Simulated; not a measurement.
## Pd(111) / 4.5 Å vacuum / Re(0001) under bias

Wanted: I(V), the biased transmission and the potential profile of Pd(111) / 4.5 Å vacuum / Re(0001).

Method: plane-wave DFT, PBE, PAW files; density and current solved under bias between two reservoirs (Landauer), atoms on ideal sites; PAW set soft_1, in the first sound run; inputs show where later runs differ.

**1. The structure**

The cell holds 22 atoms: 11 Pd and 11 Re. Cell: a = 2.751 Å, b = 2.751 Å, c = 63.416 Å, α = 90.0°, β = 90.0°, γ = 120.0°. It derives from Pd and Re. Regions: left lead, 11 atoms (11 Pd); right lead, 11 atoms (11 Re). Vacuum lies along c.

**2. The bias sweep**

The density is solved on a 8×8 mesh with one point along the slab's normal, since vacuum closes the cell; the transmission takes a finer 18×18 mesh, because tunnelling weighs small parts of the zone. The current is taken at 300 K, and the energy step of 0.036 eV resolves that Fermi function; the density is filled with the wider smearing of 0.1 eV, which the coarser mesh needs. The outer part of each lead acts as a reservoir. Both signs of the bias are run because the two electrodes differ.

input.yaml

```yaml
crystal:
  lattice:
    - [2.7505039575, 0.0, 0.0]
    - [-1.3752519787, 2.3820063004, 0.0]
    - [0.0, 0.0, 63.4159682387]
  atoms:
    - { symbol: Pd, position: [0.0, 0.0, 0.1103822932] }
    - { symbol: Pd, position: [0.3333333333, 0.6666666667, 0.1457957252] }
    - { symbol: Pd, position: [0.6666666667, 0.3333333333, 0.1812091571] }
    - { symbol: Pd, position: [0.0, 0.0, 0.2166225891] }
    - { symbol: Pd, position: [0.3333333333, 0.6666666667, 0.2520360211] }
    - { symbol: Pd, position: [0.6666666667, 0.3333333333, 0.2874494531] }
    - { symbol: Pd, position: [0.0, 0.0, 0.322862885] }
    - { symbol: Pd, position: [0.3333333333, 0.6666666667, 0.358276317] }
    - { symbol: Pd, position: [0.6666666667, 0.3333333333, 0.393689749] }
    - { symbol: Pd, position: [0.0, 0.0, 0.4291031809] }
    - { symbol: Pd, position: [0.3333333333, 0.6666666667, 0.4645166129] }
    - { symbol: Re, position: [0.3333333333, 0.6666666667, 0.5354766585] }
    - { symbol: Re, position: [0.6666666667, 0.3333333333, 0.5708907634] }
    - { symbol: Re, position: [0.3333333333, 0.6666666667, 0.6063048682] }
    - { symbol: Re, position: [0.6666666667, 0.3333333333, 0.641718973] }
    - { symbol: Re, position: [0.3333333333, 0.6666666667, 0.6771330778] }
    - { symbol: Re, position: [0.6666666667, 0.3333333333, 0.7125471827] }
    - { symbol: Re, position: [0.3333333333, 0.6666666667, 0.7479612875] }
    - { symbol: Re, position: [0.6666666667, 0.3333333333, 0.7833753923] }
    - { symbol: Re, position: [0.3333333333, 0.6666666667, 0.8187894971] }
    - { symbol: Re, position: [0.6666666667, 0.3333333333, 0.854203602] }
    - { symbol: Re, position: [0.3333333333, 0.6666666667, 0.8896177068] }
kpoints:
  mp_grid: { grid: [8, 8, 1] }
hamiltonian:
  xc: pbe
  pseudopotentials: { kind: paw, paw: { folder: soft_1 } }
scf:
  occupations: { method: fermi_dirac, width: 0.1 }
  max_iter: 80
output:
  current_voltage:
    leads: [[4, 5], [15, 17]]
    bias: [0.3, -0.3, 0.6, -0.6]
    kmesh: [18, 18]
    de: 0.036
    electrode_ends: [10, 11]
  write_potential: true
  write_density: true
  volumetric_format: npy
  elf: true
```

Run with:

```sh
> dft run input.yaml --threads 4 --pin off --max-ram 15360MiB --backend cpu --events-out ev --progress --plain --runs-dir out
```

Numbers of over 12 decimals in the logs are rounded to 6 here.

Log:

```text
Engine: dft, aarch64-unknown-linux-gnu
Pseudopotentials: kind: paw
Pseudopotential: Pd, paw, valence charge 18, recommended cutoff 420 eV (normal), soft_1/Pd.paw
Pseudopotential: Re, paw, valence charge 15, recommended cutoff 420 eV (normal), soft_1/Re.paw
Functional definition: PBE
  parameter kappa = 0.804
  parameter beta = 0.066725
  exchange = pbe_x(kappa = kappa, mu = beta*pi^2/3)
  correlation = pbe_c(beta = beta)
Crystal: 22 atoms, lattice volume = 415.484 Å³
Basis set: ecut = 420 eV, 8125 PW (Γ)
Bands: 218, of which v1, the nominal top of the filled ones, is band 182 counted from 1 (181 counted from 0)
Symmetry: 6 space group operations
Space group: P3m1 (ITA 156), of the structure as read, at distance tolerance 7.5e-5 Å
k-points: 10 of 64 (time reversal used)
Non-local potential: Pd, projectors of the file, l = 0: 2, l = 1: 2, l = 2: 2, l = 3: 1
Non-local potential: Re, projectors of the file, l = 0: 3, l = 1: 2, l = 2: 2, l = 3: 1
PAW form: soft (Blöchl's): semilocal exchange-correlation on the pseudo side does not see the compensation charge
PAW one-centre angular grid: Pd, 590 points (default); XC on 64 Gauss nodes
PAW one-centre angular grid: Re, 590 points (default); XC on 64 Gauss nodes
Initial wavefunctions: pseudopotential atomic-orbital guess
Functional: x = pbe(κ = 0.804, μ = 0.219515), c = pbe(β = 0.066725)
SCF iter   1: F=—  HF=-196346.036901 eV  |F-HF|=—  |Δ(HF+E_count)|=         —  Δρ=3.29e-1  dr2=8.78e4  ethr=3.10e-3  ⟨swp⟩=6.8  Hψ=8219  notcnv=0  defer=10
preconditioner: auto → LDOS  [metal: Δε(μ)=0.012 eV  Ē_g=5.763 eV  σ=0.100 eV  W_gap=0.03  n_scr=106 (ndim 8)  ℏωp=24.9 eV  f_vac=0.195  D(μ)=35.46/eV (n_scr^D=432)  β→1.0]
SCF iter   2: F=—  HF=-196283.678133 eV  |F-HF|=—  |Δ(HF+E_count)|=    6.24e1  Δρ=1.39e-1  dr2=1.94e3  ethr=3.10e-3  ⟨swp⟩=3.8  Hψ=5874  notcnv=0  defer=29
SCF iter   3: F=—  HF=-196264.723805 eV  |F-HF|=—  |Δ(HF+E_count)|=    1.90e1  Δρ=6.03e-2  dr2=2.85e1  ethr=3.10e-3  ⟨swp⟩=3.2  Hψ=5621  notcnv=0  defer=95
SCF iter   4: F=—  HF=-196261.148023 eV  |F-HF|=—  |Δ(HF+E_count)|=    3.58e0  Δρ=1.85e-2  dr2=3.91e0  ethr=3.10e-3  ⟨swp⟩=2.1  Hψ=4435  notcnv=0  defer=98
SCF iter   5: F=—  HF=-196261.132609 eV  |F-HF|=—  |Δ(HF+E_count)|=   1.54e-2  Δρ=8.41e-3  dr2=1.44e0  ethr=1.08e-3  ⟨swp⟩=2.2  Hψ=3235  notcnv=0  defer=100
SCF iter   6: F=—  HF=-196261.102475 eV  |F-HF|=—  |Δ(HF+E_count)|=   3.01e-2  Δρ=5.48e-3  dr2=3.92e-1  ethr=3.97e-4  ⟨swp⟩=2.1  Hψ=3088  notcnv=0  defer=100
SCF iter   7: F=—  HF=-196261.085110 eV  |F-HF|=—  |Δ(HF+E_count)|=   1.74e-2  Δρ=2.46e-3  dr2=7.00e-2  ethr=1.08e-4  ⟨swp⟩=2.0  Hψ=2833  notcnv=0  defer=100
SCF iter   8: F=—  HF=-196261.081385 eV  |F-HF|=—  |Δ(HF+E_count)|=   3.73e-3  Δρ=1.11e-3  dr2=1.74e-2  ethr=1.93e-5  ⟨swp⟩=2.0  Hψ=2979  notcnv=0  defer=100
SCF iter   9: F=—  HF=-196261.080687 eV  |F-HF|=—  |Δ(HF+E_count)|=   6.98e-4  Δρ=3.21e-4  dr2=2.51e-3  ethr=4.80e-6  ⟨swp⟩=1.9  Hψ=2381  notcnv=0  defer=100
SCF iter  10: F=—  HF=-196261.080680 eV  |F-HF|=—  |Δ(HF+E_count)|=   6.85e-6  Δρ=1.13e-4  dr2=1.68e-4  ethr=6.92e-7  ⟨swp⟩=2.0  Hψ=2866  notcnv=0  defer=100
SCF iter  11: F=—  HF=-196261.080718 eV  |F-HF|=—  |Δ(HF+E_count)|=   3.84e-5  Δρ=4.78e-5  dr2=3.86e-5  ethr=4.62e-8  ⟨swp⟩=2.0  Hψ=2621  notcnv=0  defer=100
SCF iter  12: F=—  HF=-196261.081610 eV  |F-HF|=—  |Δ(HF+E_count)|=   8.92e-4  Δρ=2.75e-5  dr2=1.09e-5  ethr=1.06e-8  ⟨swp⟩=2.0  Hψ=2880  notcnv=0  defer=100
SCF iter  13: F=—  HF=-196261.081610 eV  |F-HF|=—  |Δ(HF+E_count)|=   2.94e-7  Δρ=1.35e-5  dr2=5.91e-6  ethr=3.00e-9  ⟨swp⟩=2.0  Hψ=2500  notcnv=0  defer=100
SCF iter  14: F=—  HF=-196261.081610 eV  |F-HF|=—  |Δ(HF+E_count)|=   6.37e-8  Δρ=3.98e-6  dr2=1.76e-7  ethr=1.63e-9  ⟨swp⟩=1.6  Hψ=2293  notcnv=0  defer=100
SCF iter  15: F=-196261.081610 eV  HF=-196261.081610 eV  |F-HF|=3.09e-8  |Δ(HF+E_count)|=   1.86e-9  Δρ=1.26e-6  dr2=3.31e-8  ethr=2.75e-11  ⟨swp⟩=11.2  Hψ=6959  notcnv=0
SCF 1 converged in 15 iterations: F = -196261.081610 eV  dr2 = 3.31e-8
  greatest PAW one-centre occupation: 1.000 electrons in one spin orbital (limit 2), on the Re atom at site 17 (counted from 0), in its partial waves of l = 0
bias +0 V, iteration  1: dr2 2.42e-1 eV, mean Fermi level 15.9920 eV
bias +0 V, iteration  2: dr2 2.04e-2 eV, mean Fermi level 15.9910 eV
bias +0 V, iteration  3: dr2 2.24e-3 eV, mean Fermi level 15.9933 eV
bias +0 V, iteration  4: dr2 2.45e-4 eV, mean Fermi level 15.9930 eV
bias +0 V, iteration  5: dr2 8.19e-5 eV, mean Fermi level 15.9932 eV
bias +0 V, iteration  6: dr2 9.39e-6 eV, mean Fermi level 15.9934 eV
bias +0 V, iteration  7: dr2 1.58e-6 eV, mean Fermi level 15.9934 eV
bias +0 V, iteration  8: dr2 5.04e-7 eV, mean Fermi level 15.9934 eV
bias +0 V, iteration  9: dr2 1.36e-7 eV, mean Fermi level 15.9934 eV
bias +0 V, iteration 10: dr2 1.92e-8 eV, mean Fermi level 15.9934 eV
bias +0.3 V, iteration  1: dr2 3.63e2 eV, mean Fermi level 15.9439 eV
bias +0.3 V, iteration  2: dr2 1.85e1 eV, mean Fermi level 15.9742 eV
bias +0.3 V, iteration  3: dr2 1.10e-1 eV, mean Fermi level 15.9884 eV
bias +0.3 V, iteration  4: dr2 7.65e-4 eV, mean Fermi level 15.9884 eV
bias +0.3 V, iteration  5: dr2 6.77e-5 eV, mean Fermi level 15.9882 eV
bias +0.3 V, iteration  6: dr2 2.28e-5 eV, mean Fermi level 15.9876 eV
bias +0.3 V, iteration  7: dr2 9.94e-6 eV, mean Fermi level 15.9879 eV
bias +0.3 V, iteration  8: dr2 8.99e-7 eV, mean Fermi level 15.9878 eV
bias +0.3 V, iteration  9: dr2 1.94e-7 eV, mean Fermi level 15.9878 eV
bias +0.3 V, iteration 10: dr2 4.20e-8 eV, mean Fermi level 15.9878 eV
bias -0.3 V, iteration  1: dr2 4.52e-1 eV, mean Fermi level 15.9989 eV
bias -0.3 V, iteration  2: dr2 1.05e-2 eV, mean Fermi level 15.9952 eV
bias -0.3 V, iteration  3: dr2 1.21e-3 eV, mean Fermi level 15.9965 eV
bias -0.3 V, iteration  4: dr2 3.28e-5 eV, mean Fermi level 15.9962 eV
bias -0.3 V, iteration  5: dr2 5.11e-6 eV, mean Fermi level 15.9963 eV
bias -0.3 V, iteration  6: dr2 7.99e-7 eV, mean Fermi level 15.9962 eV
bias -0.3 V, iteration  7: dr2 1.06e-7 eV, mean Fermi level 15.9963 eV
bias -0.3 V, iteration  8: dr2 3.61e-9 eV, mean Fermi level 15.9963 eV
bias +0.6 V, iteration  1: dr2 1.03e0 eV, mean Fermi level 15.9827 eV
bias +0.6 V, iteration  2: dr2 2.41e-1 eV, mean Fermi level 15.9849 eV
bias +0.6 V, iteration  3: dr2 3.57e-3 eV, mean Fermi level 15.9820 eV
bias +0.6 V, iteration  4: dr2 1.88e-4 eV, mean Fermi level 15.9827 eV
bias +0.6 V, iteration  5: dr2 7.60e-5 eV, mean Fermi level 15.9827 eV
bias +0.6 V, iteration  6: dr2 1.19e-5 eV, mean Fermi level 15.9826 eV
bias +0.6 V, iteration  7: dr2 1.09e-6 eV, mean Fermi level 15.9826 eV
bias +0.6 V, iteration  8: dr2 3.90e-7 eV, mean Fermi level 15.9826 eV
bias +0.6 V, iteration  9: dr2 8.45e-8 eV, mean Fermi level 15.9826 eV
bias -0.6 V, iteration  1: dr2 2.82e0 eV, mean Fermi level 16.0049 eV
bias -0.6 V, iteration  2: dr2 9.75e-2 eV, mean Fermi level 15.9960 eV
bias -0.6 V, iteration  3: dr2 9.00e-3 eV, mean Fermi level 16.0002 eV
bias -0.6 V, iteration  4: dr2 1.17e-3 eV, mean Fermi level 15.9997 eV
bias -0.6 V, iteration  5: dr2 5.95e-5 eV, mean Fermi level 16.0001 eV
bias -0.6 V, iteration  6: dr2 3.90e-5 eV, mean Fermi level 15.9998 eV
bias -0.6 V, iteration  7: dr2 6.11e-7 eV, mean Fermi level 16.0000 eV
bias -0.6 V, iteration  8: dr2 1.08e-7 eV, mean Fermi level 16.0000 eV
bias -0.6 V, iteration  9: dr2 1.20e-8 eV, mean Fermi level 16.0000 eV
transmission: 134 of 1332 steps passed
transmission: 267 of 1332 steps passed
[...]
transmission: 1369 of 1369 steps passed
WARN: The output density's exchange-correlation potential varies sharply where the density is thin. Do not read a vacuum level from v_tot or v_xc, or from such a field of the output density. On a cell that repeats whose density bears no net charge and no dipole along the vacuum's axis use v_es (v_loc + v_h of the components); under efield.dipole_correction with no amplitude use v_es + v_field, which holds any externa [...]
SCF converged after 15 iterations
Free energy (F): -196261.081610 eV
Harris-Foulkes:  -196261.081610 eV  (|F-HF|=3.09e-8)
Internal energy: -196260.053529 eV  (E = F + TS)
E sigma→0 (E₀):  -196260.567569 eV
Entropy (-TS):   -1.028081 eV (-46.731 meV/atom)
Fermi energy:    15.986984 eV
--- Per-component energies (eV) ---
  E_band       = -4365.674925
  E_kinetic    = 10682.991727
  E_local      = -646635.816057  (includes V_loc(G=0)·N_el)
  E_nonlocal   = 4961.620464
  E_hartree    = 319049.804183
  E_xc         = -5442.317342
  E_vxc        = -5113.221979  (∫ρ·V_xc dr)
  E_paw        = -137670.692415  (= ΣΔE_a)
  E_vpaw       = -6360.914714  (= ΣTr[D̂ρ^β])
  E_aug_tail   = 0.003205  (compensation charges beyond the density's cutoff)
  E_ewald      = 258794.352707
  E_smearing   = -1.028081  (= −TS)
  E_closure    = -0.000000  (closes the sum)
  Σ components = -196261.081610   (vs F -196261.081610, Δ=0.00e0)
--- Band table (eV; the first three rows and the last of 10) ---
  k-point 0: bands = [... 178 lower, 15.0163, 15.0374, 15.0374, 15.1677, 15.1677, 15.2418, 15.2418, 15.2998, ... 32 higher]
  k-point 1: bands = [... 178 lower, 15.0533, 15.0557, 15.0667, 15.1416, 15.2226, 15.2618, 15.2637, 15.3742, ... 32 higher]
  k-point 2: bands = [... 178 lower, 15.3159, 15.4108, 15.4456, 15.5247, 15.6574, 15.7442, 15.9068, 15.9264, ... 32 higher]
  k-point 9: bands = [... 178 lower, 15.9053, 15.9264, 15.9399, 16.1081, 16.4762, 17.0504, 17.7665, 18.0110, ... 32 higher]
--- Current–voltage curve ---
  leads      : [4, 5] from 7.00 to 29.46 and [15, 17] from 33.96 to 56.42 Å, reservoirs outside 21.29 and 42.12
  electrodes : end at 29.46 and 33.96 Å
  density    : 246 bands, filled at a thermal energy of 1.000e-1 eV; current at 300 K
  bias (V)   current (A)   every other point   every other energy   edges, levels   drop (V)   electrons moved   misfit (meV)   iterations
        +0      0.0000e0            0.0000e0             0.0000e0        0.0000e0     +0.000            0.00e0          104.7   10
      +0.3     2.7181e-6           2.2734e-6            2.7225e-6       7.6129e-9     +0.270           3.21e-3           83.2   10
      -0.3    -1.8811e-6          -1.2664e-6           -1.8853e-6       5.4645e-9     -0.276          -3.84e-3          112.2   8
      +0.6     5.9472e-6           5.3460e-6            5.9444e-6       2.2751e-8     +0.535           5.78e-3           59.3   9
      -0.6    -4.2564e-6          -3.1155e-6           -4.2540e-6       9.9352e-9     -0.554          -6.93e-3          116.3   9
  At 0 V the conductance is 6.4596e-6 S, 9.8593e13 S/m².
```

Elapsed: 13 min, on 4 threads of Arm Neoverse V1, shared host; peak memory 2.8 GiB; 43 min of CPU time.

Numbers from this step:

```
free energy                               : -196261.0816 eV
energy at zero smearing                   : -196260.5676 eV
Fermi energy                              : 15.99 eV
conductance at 0 V                        : 9.86e13 S/m²
conductance at 0 V per cell               : 0.08337 G₀
current at 0.3 V                          : 2.72e-6 A
voltage drop at 0.3 V                     : 0.2698 V
current at -0.3 V                         : -1.88e-6 A
voltage drop at -0.3 V                    : -0.2758 V
current at 0.6 V                          : 5.95e-6 A
voltage drop at 0.6 V                     : 0.5355 V
current at -0.6 V                         : -4.26e-6 A
voltage drop at -0.6 V                    : -0.5543 V
cell area                                 : 6.552 Å²
I/V at the lowest positive bias, per cell : 0.1169 G₀
```

Cell area 6.552 Å². Table of current through one cell, I by bias:

| bias (V) | current through one cell, I (μA) |
| --- | --- |
| -0.600 | -4.26 |
| -0.300 | -1.88 |
| 0.000 | 0 |
| 0.300 | 2.72 |
| 0.600 | 5.95 |

Curves for up to five of the biases; the window between the two Fermi levels is ±V/2. The transmission per spin, zone mean by energy, zero at the mean Fermi level; read off at these points:

| energy (eV) | 0 V | 0.3 V | -0.3 V | 0.6 V | -0.6 V |
| --- | --- | --- | --- | --- | --- |
| -0.576 | - | - | - | 0.102 | 0.113 |
| -0.504 | - | - | - | 0.0845 | 0.128 |
| -0.468 | - | - | - | 0.0914 | 0.131 |
| -0.396 | - | 0.0755 | 0.123 | 0.0970 | 0.128 |
| -0.360 | - | 0.0813 | 0.133 | 0.121 | 0.120 |
| -0.288 | 0.0830 | 0.0965 | 0.135 | 0.0937 | 0.132 |
| -0.216 | 0.0914 | 0.117 | 0.128 | 0.11 | 0.113 |
| -0.180 | 0.0870 | 0.0962 | 0.0877 | 0.122 | 0.119 |
| -0.108 | 0.112 | 0.0921 | 0.0787 | 0.135 | 0.116 |
| -0.072 | 0.0831 | 0.114 | 0.0776 | 0.141 | 0.0948 |
| 0.000 | 0.0775 | 0.121 | 0.0909 | 0.146 | 0.0673 |
| 0.072 | 0.0911 | 0.124 | 0.0690 | 0.152 | 0.0815 |
| 0.108 | 0.101 | 0.123 | 0.0650 | 0.151 | 0.0895 |
| 0.180 | 0.115 | 0.131 | 0.0784 | 0.124 | 0.0731 |
| 0.216 | 0.110 | 0.127 | 0.0848 | 0.107 | 0.0638 |
| 0.288 | 0.120 | 0.104 | 0.109 | 0.111 | 0.0691 |
| 0.360 | - | 0.0940 | 0.102 | 0.0911 | 0.0935 |
| 0.396 | - | 0.0924 | 0.122 | 0.0853 | 0.106 |
| 0.468 | - | - | - | 0.0813 | 0.101 |
| 0.504 | - | - | - | 0.0794 | 0.105 |
| 0.576 | - | - | - | 0.0880 | 0.105 |

Open channels of the leads at 0 V, zone mean against energy, zero at the Fermi level:

| energy (eV) | channels left | channels right |
| --- | --- | --- |
| -0.288 | 1.98 | 1.33 |
| -0.252 | 2.13 | 1.41 |
| -0.216 | 2.02 | 1.40 |
| -0.180 | 1.94 | 1.43 |
| -0.144 | 1.83 | 1.40 |
| -0.108 | 1.85 | 1.31 |
| -0.072 | 1.59 | 1.31 |
| -0.036 | 1.43 | 1.31 |
| 0.000 | 1.30 | 1.31 |
| 0.036 | 1.02 | 1.33 |
| 0.072 | 1.04 | 1.31 |
| 0.108 | 0.910 | 1.30 |
| 0.144 | 0.910 | 1.30 |
| 0.180 | 0.855 | 1.35 |
| 0.216 | 0.651 | 1.33 |
| 0.252 | 0.605 | 1.35 |
| 0.288 | 0.485 | 1.38 |

The Hartree potential energy less that at 0 V, planar mean by z:

| z (Å) | 0.3 V (eV) | -0.3 V (eV) | 0.6 V (eV) | -0.6 V (eV) |
| --- | --- | --- | --- | --- |
| 0 | -0.0096 | 0.00692 | -0.0225 | 0.0129 |
| 5 | 0.129 | -0.132 | 0.256 | -0.265 |
| 10 | 0.144 | -0.147 | 0.288 | -0.293 |
| 15 | 0.140 | -0.143 | 0.278 | -0.286 |
| 20 | 0.138 | -0.142 | 0.275 | -0.284 |
| 25 | 0.143 | -0.143 | 0.284 | -0.289 |
| 30 | 0.133 | -0.138 | 0.261 | -0.278 |
| 35 | -0.113 | 0.128 | -0.223 | 0.261 |
| 40 | -0.127 | 0.132 | -0.251 | 0.268 |
| 45 | -0.144 | 0.143 | -0.287 | 0.288 |
| 50 | -0.154 | 0.152 | -0.308 | 0.305 |
| 55 | -0.156 | 0.153 | -0.310 | 0.306 |
| 60 | -0.105 | 0.104 | -0.214 | 0.207 |

Electrostatic potential energy in the ca plane at fractional y = 0.667, with atoms of Pd and Re within 0.2 Å of it. With pseudopotentials it is smooth inside the atoms' cores, unlike the true potential.

Ten even steps from '0' (-55 eV) to '9' (21 eV), each cell a mean:
```
99866799866799999999999999988899865579998899
99866799866799999999999999988899865579988899
99877899987899876799999999875689876789876678
89999999999999743479999998631258988899731148
79999999999998510159999998400037999998610026
79999999999998510159999998400037999998610026
89999999999999632479999998621158988899731147
99987899987899876789999999865579887789875578
```
Columns run along c (16.0 Å, from fractional 0.37 to 0.63 of the cell; values clipped at the 3rd and 97th percentile), rows up along a (2.8 Å). Atoms in or near the plane, at fractional coordinates: Pd at (0.46, 0.33), Re at (0.54, 0.33), Re at (0.61, 0.33).

ELF in the ca plane at fractional y = 0.667, with atoms of Pd and Re within 0.2 Å of it. It is the smooth field of the valence electrons, not physical close to the nuclei.

Ten even steps from '0' (0.04) to '9' (0.70), each cell a mean:
```
22355422345422222221000134554344336533444445
22355422345422222221000134554444346533444444
22244322234322244421000022345434434434335534
32222222222222555642100011489954533345379963
42222211122223543452100001797974654564498894
42222211122223543452100001797974654564498894
32222221222222555552100011489954543354379963
22233322233322345431000022345534433334335534
```
Columns run along c (16.0 Å, from fractional 0.37 to 0.63 of the cell), rows up along a (2.8 Å). Atoms in or near the plane, at fractional coordinates: Pd at (0.46, 0.33), Re at (0.54, 0.33), Re at (0.61, 0.33).

Valence density in the ca plane at fractional y = 0.667, with atoms of Pd and Re within 0.2 Å of it. It is the smooth field of the valence electrons, not physical close to the nuclei.

Ten steps, logarithmic in the rise over the least value, from '0' (0 e/Å³) to '9' (14 e/Å³), each cell a mean:
```
12355422355421222210000001223322245532223322
12355422355421222210000001223322345532223322
22344322234322345421000001245432234432245432
32222211222222578741000001467753223322367753
42122111112123699962000002578863222222478874
42111111112123699962000002578863222222478874
32222211222222578741000001467753223322467763
22234322234322345421000001245432234332345532
```
Columns run along c (16.0 Å, from fractional 0.37 to 0.63 of the cell), rows up along a (2.8 Å). Atoms in or near the plane, at fractional coordinates: Pd at (0.46, 0.33), Re at (0.54, 0.33), Re at (0.61, 0.33).

The biased cycles converged, and the potential of a lead differs from one period to the next by at most 116 meV, more than the few hundredths of an eV wanted.

By hand: at 0.6 V the transmission averages 0.127 per spin between −V/2 and V/2, so I ≈ G0 T V = 7.748×10⁻⁵ S × 0.127 × 0.6 V = 5.9e-6 A, against 5.9e-6 A from the program's sum.

**3. Slope of the curve**

This step: plane-wave DFT, PBE, PAW files; density and current solved under bias between two reservoirs (Landauer), differences of the sweep; PAW set soft_1.

dI/dV by differences against bias:

| bias (V) | dI/dV by differences (G0 a cell) |
| --- | --- |
| -0.450 | 0.102 |
| -0.150 | 0.0809 |
| 0.150 | 0.117 |
| 0.450 | 0.139 |

Rectification, by row:

| \|V\| (V) | I(+V) / \|I(-V)\| |
| --- | --- |
| 0.3 | 1.445 |
| 0.6 | 1.397 |

(Continued in part 2 of 2.)

[Logs are printed without paths, hosts, clocks, repeated set-up lines and the standing remarks that a program may print on its own settings, such as how far it seeks lower states.]

[Hosts, paths, dates, database ids (printed as entryN), source tags and the programs' standing remarks are cut or masked in the printed files.]
